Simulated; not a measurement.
# Calculated records

```cif
data_hf
_symmetry_space_group_name_H-M 'Im-3m'
_symmetry_Int_Tables_number 229
_cell_length_a 3.4419
_cell_length_b 3.4419
_cell_length_c 3.4419
_cell_angle_alpha 90.000
_cell_angle_beta 90.000
_cell_angle_gamma 90.000
_cell_volume 40.78
loop_
_atom_site_label
_atom_site_type_symbol
_atom_site_symmetry_multiplicity
_atom_site_Wyckoff_symbol
_atom_site_fract_x
_atom_site_fract_y
_atom_site_fract_z
_atom_site_occupancy
Hf1 Hf 2 a 0.00000 0.00000 0.00000 1
_calc_subject 'Hf (model cell, started as body-centred cubic): phonons and vibrational spectra'
_calc_method 'DFT LDA, scalar-relativistic, plane waves, PAW; PAW set soft_1'
_calc_program 'unnamed code'
_calc_settings_of_one_run 'cutoff 420 eV, 16×16×16 k-mesh, 4×4×4 q-mesh, Methfessel-Paxton occupations, smearing width 0.2 eV, PAW set soft 1'
_calc_cost '3 runs, 2.9 min in all on 4 threads of Intel Xeon Platinum 8259CL at 2.50GHz (Skylake/Cascade Lake), shared host (the runs of this entry)'
_calc_notes 'This is not the structure that Hf takes at ambient pressure and room temperature (hexagonal, No. 194); it is a model or a phase of other conditions. The program’s warnings: vibrations at or below zero. With no gap, or one that is small against the smearing, the frequencies hang on the k mesh and the smearing, most of all near Kohn anomalies. Spin-orbit coupling is left out, which can matter for the heavy elements here. The PAW files were made for PBE and serve the other functionals too. The starting cell was built on a prototype and not taken from a measurement, so the phase need not exist. These are harmonic frequencies at zero temperature: anharmonic shifts, linewidths and thermal expansion are left out.'
_calc_space_group_after_relaxation_within_0p01_a 'Im-3m'
_calc_volume_per_atom '20.4 Å³'
_calc_electronic_character 'no gap on this mesh'
_calc_lowest_mode_on_the_q_mesh_acoustic_modes_at_gamma_apart '-83.0 cm⁻¹'
_calc_highest_frequency_on_the_path_or_at_a_solved_wavevector '140 cm⁻¹'
_calc_imaginary_modes_on_the_4x4x4_q_mesh 'yes'
```

[Logs are printed without paths, hosts, clocks, repeated set-up lines and the standing remarks that a program may print on its own settings, such as how far it seeks lower states.]

[Hosts, paths, dates, database ids (printed as entryN), source tags and the programs' standing remarks are cut or masked in the printed files.]
